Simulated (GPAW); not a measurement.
# 1T-IrSeTe monolayer: dipole along the normal against field, fitted and tested on a withheld row

System: 1T-IrSeTe monolayer, 1 Te, 1 Ir and 1 Se in the cell. Cell as run: a = 3.812, b = 3.812, c = 20.707 Å, angles 90.0, 90.0, 120.0°, 3 atoms. From the study “Screening of a field by 1T-IrSeTe monolayer”.

Method: GPAW, PAW setups; layer in a repeated cell with vacuum, relaxation of atoms and in-plane cell; induced dipole against applied field (GPAW 26.7.0). Settings shared by all rows: cutoff 400 eV. The relaxation of atoms and cell ran in a fully periodic cell without the dipole layer, so the atoms of this polar layer felt a small spurious field. The cell holds an odd number of electrons, so without spin polarisation it must come out metallic and without a moment, whatever its true state. The layer's cell and atoms come from the relaxation; spin-orbit coupling and temperature are left out.

Results; the value marked ? is withheld:

```csv
field (V/Å),dipole along the normal (e·Å)
-0.2,-0.0830
-0.1,-0.0470
-0.05,?
0,-0.0112
0.05,0.0070
0.1,0.0250
0.2,0.0610
0.3,0.0972
```

Choose a law, fit it, and give the withheld dipole along the normal (field = -0.05 V/Å).

**Law.** In a weak field the induced dipole is proportional to the field, so the points should lie on a straight line whose intercept is the permanent dipole. In symbols, p = c0 + c1 F, with dipole along the normal in e·Å.

**Fit.** Least squares on 7 rows: the means are 0.05 for F and 0.007 for the value; the sums about the means are Sxx = 0.175 and Sxy = 0.06306. So c1 = Sxy/Sxx = 0.360343 and c0 = 0.007 − c1 × 0.05 = -0.011017.

```csv
field (V/Å),computed,fit,computed − fit
-0.2,-0.0830,-0.08309,0.00009
-0.1,-0.0470,-0.04705,0.00005
0,-0.0112,-0.01102,-0.00018
0.05,0.0070,0.00700,0.00000
0.1,0.0250,0.02502,-0.00002
0.2,0.0610,0.06105,-0.00005
0.3,0.0972,0.09709,0.00011
```

The slope, 0.36 e Å²/V, is the response of the cell; times 14.40 eV Å it is a polarisability volume α of 5.19 Å³. Over the cell's area of 12.58 Å², 4πα/A = 5.18 Å, which in a slab model is d (1 − 1/ε).

**Prediction.** At field = -0.05 V/Å the law predicts -0.02903 e·Å. The computed value is -0.0290 e·Å, within one unit of its last digit of the prediction. The row lies between fitted rows, so this is an interpolation. The miss is of the size of the rounding of the printed values.

Measured cost of this study's runs, whether or not they are used above (GPAW, whole script, PBE, TeIrSe, 3 atoms, k-mesh 9×9, cutoff 400 eV): 8 runs, 20 to 64 s each, on 1 thread of Intel Xeon Platinum 8488C (Sapphire Rapids), shared host.

[Logs are printed without paths, hosts, clocks, repeated set-up lines and the standing remarks that a program may print on its own settings, such as how far it seeks lower states.]

[Hosts, paths, dates, database ids (printed as entryN), source tags and the programs' standing remarks are cut or masked in the printed files.]
